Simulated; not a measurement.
# Generalised stacking fault on (111) (shuffle set) of a GaAs-GaSb solid solution (48 atoms): cheaper and dearer calculations compared, part 2 of 3

One fixed geometry of generalised stacking fault on (111) (shuffle set) of a GaAs-GaSb solid solution (48 atoms) is solved on a ladder of settings. A setting counts as converged where the r.m.s. difference of forces stays under 1 % of the r.m.s. force.

Kohn-Sham DFT, PBE, PAW (set soft_2), plane waves.

The cell: 24 Ga, 10 Sb and 14 As. The host structure and its lattice constant were typed by rule, without a check against the phase diagram. The levels lack spin–orbit coupling.

So far. Step 3 (Dispersion D3(BJ)): Forces differ from the reference by 1.5 meV/Å r.m.s., 0.31 % of their size; the pressure by -2.3 GPa. Step 4 (Support functions high): Forces differ from the reference by 0.085 meV/Å r.m.s., 0.017 % of their size, well within a tolerance of 1 %; the energy by -1.5 meV/atom. It took 5.3 min and 19 cycles; the reference's time can't be set against it, since the two runs asked for unlike analyses.

## Step 5: Functional BLYP

BLYP pairs Becke exchange with LYP correlation, a common choice for molecules and liquids; it tends to underbind solids.

This step: Kohn-Sham DFT, BLYP, PAW (set soft_2), plane waves.

File input.yaml:

```yaml
crystal:
  lattice:
    - [8.2665, 0.0, 0.0]
    - [0.0, 7.159, 0.0]
    - [0.34447, 0.0, 20.24871]
  atoms:
    [... the 48 atom lines of step 2 ...]
kpoints:
  mp_grid: { grid: [2, 2, 1] }
hamiltonian:
  xc: blyp
scf:
  occupations: { method: gaussian, width: 0.05 }
output:
  forces: true
  stress: true
  populations: true
  dos:
    method: { smearing: { sigma: 0.08 } }
    de: 0.1
    projected: { site_lists: { As: [As], Ga: [Ga], Sb: [Sb] } }
  eigenvalues: true
```

The run is started by

```sh
dft run input.yaml --threads 4 --pin off --max-ram 15872MiB --backend cpu --events-out ev --progress --plain --runs-dir out
```

Numbers of over 12 decimals in the logs are rounded to 6 here.

The program printed:

```text
[...]
Crystal: 48 atoms, lattice volume = 1198.316 Å³
Basis set: ecut = 420 eV, 23399 PW (Γ), exchange–correlation on 120×96×288 points (8 copies of the dense FFT grid, shifted against one another)
Bands: 404, of which v1, the nominal top of the filled ones, is band 336 counted from 1 (335 counted from 0)
Symmetry: 1 space group operations
[...]
k-points: 4
[...]
SCF iter   1: F=—  HF=-224184.614808 eV  |F-HF|=—  |Δ(HF+E_count)|=         —  Δρ=5.09e-3  dr2=2.70e-1  ethr=1.77e-3  ⟨swp⟩=6.0  Hψ=5861  notcnv=0  defer=4
[...]
SCF iter   7: F=—  HF=-224184.483098 eV  |F-HF|=—  |Δ(HF+E_count)|=   2.85e-7  Δρ=3.17e-6  dr2=5.28e-7  ethr=4.49e-10  ⟨swp⟩=2.0  Hψ=2436  notcnv=0  defer=245
SCF iter   8: F=-224184.483098 eV  HF=-224184.483098 eV  |F-HF|=7.29e-8  |Δ(HF+E_count)|=   4.05e-8  Δρ=9.43e-7  dr2=7.31e-8  ethr=1.49e-11  ⟨swp⟩=10.5  Hψ=8491  notcnv=0
SCF 1 converged in 8 iterations: F = -224184.483098 eV  dr2 = 7.31e-8
[...]
SCF converged after 8 iterations
Free energy (F): -224184.483098 eV
[...]
Internal energy: -224184.468396 eV  (E = F + TS)
E sigma→0 (E₀):  -224184.475747 eV
Entropy (-TS):   -0.014702 eV (-0.306 meV/atom)
Fermi energy:    8.500065 eV
[...]
Σ components = -224184.483098   (vs F -224184.483098, Δ=0.00e0)
--- Forces (eV/Å), atoms counted from 1 ---
  atom   1  Ga     0.78999894     0.50201805    -0.15971011
  atom   2  Sb    -0.09123536     0.12582959    -0.38917756
  atom   3  Ga    -0.87811177     0.77593810     0.97072346
  atom   4  As    -0.01974184     0.06012971    -0.14633790
[...]
atom  48  Sb    -0.11921038     0.23198986     0.00257679
  max |Σ_I F_I| component: 1.87e-5 eV/Å
--- Stress (GPa, compression-positive) ---
        7.607583       0.086349      -0.414869
        0.086349       6.880587       0.089219
       -0.414869       0.089219       6.643075
  P = ⅓ Tr σ = 7.0437 GPa (70.437 kbar)
--- Band table (eV) ---
[...]
--- Löwdin populations: 48 sites ---
  site symbol       q [e]
     0     Ga     13.2196
     1     Sb     14.6081
     2     Ga     13.1210
[...]
47     Sb     14.6152
  spilling = 0.001605 (of n_electrons = 672.000000)
```

It took 35 s on 4 threads of Intel Xeon 6975P-C (Granite Rapids), shared host; peak memory 7.8 GiB.

Forces differ from the reference by 21 meV/Å r.m.s., 4.1 % of their size; the pressure by +3.5 GPa.

## Step 6: Functional LDA

LDA has no gradient correction and tends to overbind.

This step: Kohn-Sham DFT, LDA, PAW (set soft_2), plane waves.

Changes to input.yaml since step 5:

```diff
@@ -10,3 +10,3 @@
 hamiltonian:
-  xc: blyp
+  xc: lda
 scf:
@@ -16,3 +16,3 @@
   stress: true
-  populations: true
+  populations: intrinsic
   dos:
```

The program printed:

```text
[...]
Crystal: 48 atoms, lattice volume = 1198.316 Å³
Basis set: ecut = 420 eV, 23399 PW (Γ)
Bands: 404, of which v1, the nominal top of the filled ones, is band 336 counted from 1 (335 counted from 0)
Symmetry: 1 space group operations
[...]
k-points: 4
[...]
SCF iter   1: F=—  HF=-219164.207083 eV  |F-HF|=—  |Δ(HF+E_count)|=         —  Δρ=5.81e-3  dr2=2.21e-1  ethr=1.77e-3  ⟨swp⟩=6.0  Hψ=6542  notcnv=0  defer=5
[...]
SCF iter   7: F=—  HF=-219164.136958 eV  |F-HF|=—  |Δ(HF+E_count)|=   3.87e-7  Δρ=2.25e-6  dr2=2.64e-7  ethr=2.56e-10  ⟨swp⟩=2.0  Hψ=2717  notcnv=0  defer=242
SCF iter   8: F=-219164.136958 eV  HF=-219164.136958 eV  |F-HF|=4.76e-8  |Δ(HF+E_count)|=   2.82e-8  Δρ=8.41e-7  dr2=4.80e-8  ethr=1.49e-11  ⟨swp⟩=10.8  Hψ=7974  notcnv=0
SCF 1 converged in 8 iterations: F = -219164.136958 eV  dr2 = 4.80e-8
[...]
SCF converged after 8 iterations
Free energy (F): -219164.136958 eV
[...]
Internal energy: -219164.123932 eV  (E = F + TS)
E sigma→0 (E₀):  -219164.130445 eV
Entropy (-TS):   -0.013026 eV (-0.271 meV/atom)
Fermi energy:    7.762037 eV
[...]
Σ components = -219164.136958   (vs F -219164.136958, Δ=0.00e0)
--- Forces (eV/Å), atoms counted from 1 ---
  atom   1  Ga     0.76716113     0.46253055    -0.15400874
  atom   2  Sb    -0.10052737     0.12406519    -0.36727390
  atom   3  Ga    -0.82907003     0.72000556     0.89796378
  atom   4  As     0.00057163     0.06095276    -0.12428576
[...]
atom  48  Sb    -0.10036365     0.21485571     0.02273049
  max |Σ_I F_I| component: 2.19e-5 eV/Å
--- Stress (GPa, compression-positive) ---
       -0.261677       0.076199      -0.413729
        0.076199      -1.109072       0.104478
       -0.413729       0.104478      -1.318519
  P = ⅓ Tr σ = -0.8964 GPa (-8.964 kbar)
--- Band table (eV) ---
[...]
--- intrinsic populations: 48 sites ---
  site symbol       q [e]
     0     Ga     13.2740
     1     Sb     14.6103
     2     Ga     13.1767
[...]
47     Sb     14.6148
  spilling = -0.000000 (of n_electrons = 672.000000)
```

Run time: 36 s. Hardware: 4 threads; peak memory 7.8 GiB; 2.3 min of CPU time.

Forces differ from the reference by 38 meV/Å r.m.s., 7.6 % of their size; the pressure by -4.4 GPa.

## Step 7: Support functions low

With localised support functions most steps grow linearly with size, though the diagonalisation grows faster unless the density matrix is cut; this run measures error and cost at this size. The level low gives here a grid of 48×36×90 points and a radius of 4.37 Å.

This step: Kohn-Sham DFT, PBE, PAW (set soft_2), localised support functions (low).

input.yaml, the sections that differ from step 6:

```yaml
hamiltonian:
  xc: pbe
scf:
  occupations: { method: gaussian, width: 0.05 }
  eigensolver: { kind: { support_functions: { accuracy: low } } }
  mixing: { beta: 0.4 }
  max_iter: 150
output:
  forces: true
  stress: true
# crystal, kpoints: as in step 6
```

The program printed:

```text
[...]
Crystal: 48 atoms, lattice volume = 1198.316 Å³
Basis set: ecut = 420 eV, 23399 PW (Γ), exchange–correlation on 120×96×288 points (8 copies of the dense FFT grid, shifted against one another)
Bands: 404, of which v1, the nominal top of the filled ones, is band 336 counted from 1 (335 counted from 0)
Symmetry: 1 space group operations
k-points: 4
[...]
Eigensolver: Support functions (low, 48×36×90 points, laid for a spacing of at most 0.228497 Å, radius 4.366762 Å, 3 species' potentials softened for the grid, 2 wholly corrected for its errors in the mean over positions, 3 with the egg-box correction, energy correction by stochastic trace)
[...]
SCF iter   1: F=—  HF=-223613.470058 eV  |F-HF|=—  |Δ(HF+E_count)|=         —  Δρ=3.03e-2  dr2=8.60e0  ethr=1.00e-1
[...]
SCF iter  10: F=—  HF=-223631.518072 eV  |F-HF|=—  |Δ(HF+E_count)|=   3.00e-3  Δρ=6.02e-5  dr2=5.15e-5  ethr=1.09e-7  κ⁻¹=7.1e-8(r=7)
SCF iter  11: F=-223631.519681 eV  HF=-223631.519674 eV  |F-HF|=7.14e-6  |Δ(HF+E_count)|=   1.60e-3  Δρ=2.99e-5  dr2=9.39e-6  ethr=7.67e-9
SCF 1 converged in 11 iterations: F = -223631.546420 eV  dr2 = 9.39e-6
[...]
SCF converged after 11 iterations
[...]
Free energy (F): -223631.546420 eV
[...]
Internal energy: -223631.543274 eV  (E = F + TS)
E sigma→0 (E₀):  -223631.544847 eV
Entropy (-TS):   -0.003147 eV (-0.066 meV/atom)
Fermi energy:    8.174508 eV
[...]
Σ components = -223631.546420   (vs F -223631.546420, Δ=0.00e0)
--- Forces (eV/Å), atoms counted from 1 ---
  atom   1  Ga     0.81867651     0.51422225    -0.16664050
  atom   2  Sb    -0.10992857     0.10232963    -0.39072423
  atom   3  Ga    -0.84483057     0.78964254     0.95002240
  atom   4  As    -0.04310468     0.04129085    -0.16168627
[...]
atom  48  Sb    -0.15291903     0.20409847    -0.00239040
  max |Σ_I F_I| component: 6.72e-3 eV/Å
--- Stress (GPa, compression-positive) ---
        4.117386       0.084601      -0.486170
        0.084601       3.300271       0.080497
       -0.486169       0.080495       3.131815
  P = ⅓ Tr σ = 3.5165 GPa (35.165 kbar)
--- Band table (eV) ---
[...]
```

It took 83 s on 4 threads; peak memory 2.7 GiB.

Keys that differ from the reference: support_functions.accuracy = "low", scf.max_iter = 150 and scf.mixing.beta = 0.4.

Forces differ from the reference by 0.61 meV/Å r.m.s., 0.12 % of their size, well within a tolerance of 1 %; the energy by -1.5 meV/atom. It took 83 s and 11 cycles; the reference's time can't be set against it, since the two runs asked for unlike analyses.

## Step 8: Cutoff 250 eV

A lower cutoff means fewer plane waves; the question is what that does to the forces. It goes from 420 to 250 eV.

This step: Kohn-Sham DFT, PBE, PAW (set soft_2), plane waves.

input.yaml, the sections that differ from step 7:

```yaml
scf:
  occupations: { method: gaussian, width: 0.05 }
output:
  forces: true
  stress: true
  populations: intrinsic
  dos:
    method: { smearing: { sigma: 0.1 } }
    de: 0.1
    projected: { site_lists: { As: [As], Ga: [Ga], Sb: [Sb] } }
  eigenvalues: true
basis:
  ecutwfc: "250 eV"
# crystal, kpoints, hamiltonian: as in step 7
```

The program printed:

```text
Warning: basis.ecutwfc = 250 eV is below the records' recommended 420 eV, and the density's cutoff is lower with it unless basis.ecutrho_ratio is high enough to keep the records' density cutoff: compare with a run at a higher cutoff
[...]
Crystal: 48 atoms, lattice volume = 1198.316 Å³
Basis set: ecut = 250 eV, 10759 PW (Γ), exchange–correlation on 90×80×216 points (8 copies of the dense FFT grid, shifted against one another)
Bands: 404, of which v1, the nominal top of the filled ones, is band 336 counted from 1 (335 counted from 0)
Symmetry: 1 space group operations
[...]
k-points: 4
[...]
SCF iter   1: F=—  HF=-223585.832878 eV  |F-HF|=—  |Δ(HF+E_count)|=         —  Δρ=1.04e-2  dr2=5.45e-1  ethr=1.77e-3  ⟨swp⟩=6.0  Hψ=5721  notcnv=0  defer=2
[...]
SCF iter   9: F=-223580.556101 eV  HF=-223580.556101 eV  |F-HF|=3.91e-8  |Δ(HF+E_count)|=   3.50e-8  Δρ=1.13e-6  dr2=4.96e-8  ethr=1.49e-11  ⟨swp⟩=10.2  Hψ=7292  notcnv=0
SCF 1 converged in 9 iterations: F = -223580.556101 eV  dr2 = 4.96e-8
[...]
SCF converged after 9 iterations
Free energy (F): -223580.556101 eV
[...]
Internal energy: -223580.547972 eV  (E = F + TS)
E sigma→0 (E₀):  -223580.552037 eV
Entropy (-TS):   -0.008129 eV (-0.169 meV/atom)
Fermi energy:    8.125158 eV
[...]
--- Forces (eV/Å), atoms counted from 1 ---
  atom   1  Ga     0.79008184     0.51750196    -0.16118596
  atom   2  Sb    -0.11328780     0.09854050    -0.42837027
  atom   3  Ga    -0.84767017     0.81667998     0.98941230
  atom   4  As    -0.02996933     0.04341481    -0.16894214
  atom   5  Ga    -0.85893257     0.44986750     0.70007121
  atom   6  As    -0.36030449    -0.04022193     0.12433921
  atom   7  Ga     0.97288022    -0.37288634     0.27626687
  atom   8  As     0.03403297    -0.05984399    -0.01494743
  atom   9  Ga     0.30943923    -0.06277056     1.20254011
  atom  10  As    -0.39123222    -0.02311620     0.08507696
  atom  11  Ga    -1.12607327    -0.76844945     0.63107242
  atom  12  As    -0.25016748    -0.23812084    -0.11748452
  atom  13  Ga     0.06902642     0.06489780    -0.03056574
  atom  14  As    -0.06517390     0.15001442     0.10028248
[...]
atom  47  Ga     0.07440976    -0.06901707    -1.14714194
  atom  48  Sb    -0.15465094     0.24193267    -0.02134049
  max |Σ_I F_I| component: 1.44e-5 eV/Å
--- Stress (GPa, compression-positive) ---
        3.501485       0.082423      -0.625849
        0.082423       2.798823       0.083707
       -0.625849       0.083707       2.648919
  P = ⅓ Tr σ = 2.9831 GPa (29.831 kbar)
--- Band table (eV) ---
[...]
--- intrinsic populations: 48 sites ---
  site symbol       q [e]
     0     Ga     13.2659
     1     Sb     14.6162
     2     Ga     13.1620
[...]
47     Sb     14.6212
  spilling = 0.000000 (of n_electrons = 672.000000)
```

Run time: 18 s. Hardware: 4 threads; peak memory 4.2 GiB; 71 s of CPU time.

The program notes that the cutoff lies under the one recommended for these potentials.

Forces differ from the reference by 20 meV/Å r.m.s., 3.9 % of their size, over a tolerance of 1 %; the energy by +1061 meV/atom and the pressure by -0.53 GPa. The setting is coarser than the default on purpose.

## Step 9: Another try, on a changed input

A doubtful change is made on purpose, to see how the program answers.

input.yaml, the sections that differ from step 8:

```yaml
scf:
  max_iter: 75
output:
  forces: true
# crystal, kpoints, hamiltonian: as in step 8
# basis: removed
```

The program printed:

```text
Error: YAML parse error: `scf.occupations.method` is required: fixed only where the cell keeps a band gap throughout the run, explicit beside scf.occupations.values (under evaluate: without them), else a smearing such as fermi_dirac (scf.occupations.width is optional; its entry in the input reference gives the default)
```

The job ended after 0.02 s (4 threads; peak memory 0.028 GiB).

The run ended with an error.

The program's message: “Error: YAML parse error: `scf.occupations.method` is required: fixed only where the cell keeps a band gap throughout the run, explicit beside scf.occupations.values (under evaluate: without them), els …”

The fault in the input: no occupation method (scf.occupations.method removed and scf.occupations.width removed). The fix is to set scf.occupations.method back to "gaussian" and set scf.occupations.width back to 0.05.

## Step 10: What each setting buys

Each row is set against the plane-wave reference (Kohn-Sham DFT, PBE, PAW (set soft_2), plane waves; r.m.s. force component 0.500 eV/Å). Energies are set beside the reference only for runs with its functional, potentials and electron count. The program adds a Pulay correction for the finite basis to its stress, so pressure follows the cutoff otherwise than in a code without one. Times are for 4 threads of Intel Xeon 6975P-C (Granite Rapids), shared host. The reference's time includes the DOS, ELF and grids, which some other runs skip.

| run | Δ force, r.m.s. (meV/Å) | share of r.m.s. force (%) | Δ energy (meV/atom) | Δ pressure (GPa) | cycles | time | host memory (GiB) |
| --- | --- | --- | --- | --- | --- | --- | --- |
| reference | - | - | - | - | 8 | 38 s | 7.9 |
| dispersion D3(BJ) | 1.54 | 0.307 | - | -2.29 | 8 | 35 s | 7.8 |
| support functions high | 0.085 | 0.0169 | -1.46 | -9.0e-4 | 19 | 5.3 min | 5.2 |
| functional BLYP | 20.5 | 4.10 | - | 3.53 | 8 | 35 s | 7.8 |
| functional LDA | 37.8 | 7.56 | - | -4.41 | 8 | 36 s | 7.8 |
| support functions low | 0.609 | 0.122 | -1.50 | 0.0043 | 11 | 83 s | 2.7 |
| cutoff 250 eV | 19.6 | 3.92 | 1061 | -0.529 | 9 | 18 s | 4.2 |

(Part 2 of 3 ends here.)

[Logs are printed without paths, hosts, clocks, repeated set-up lines and the standing remarks that a program may print on its own settings, such as how far it seeks lower states.]

[Hosts, paths, dates, database ids (printed as entryN), source tags and the programs' standing remarks are cut or masked in the printed files.]
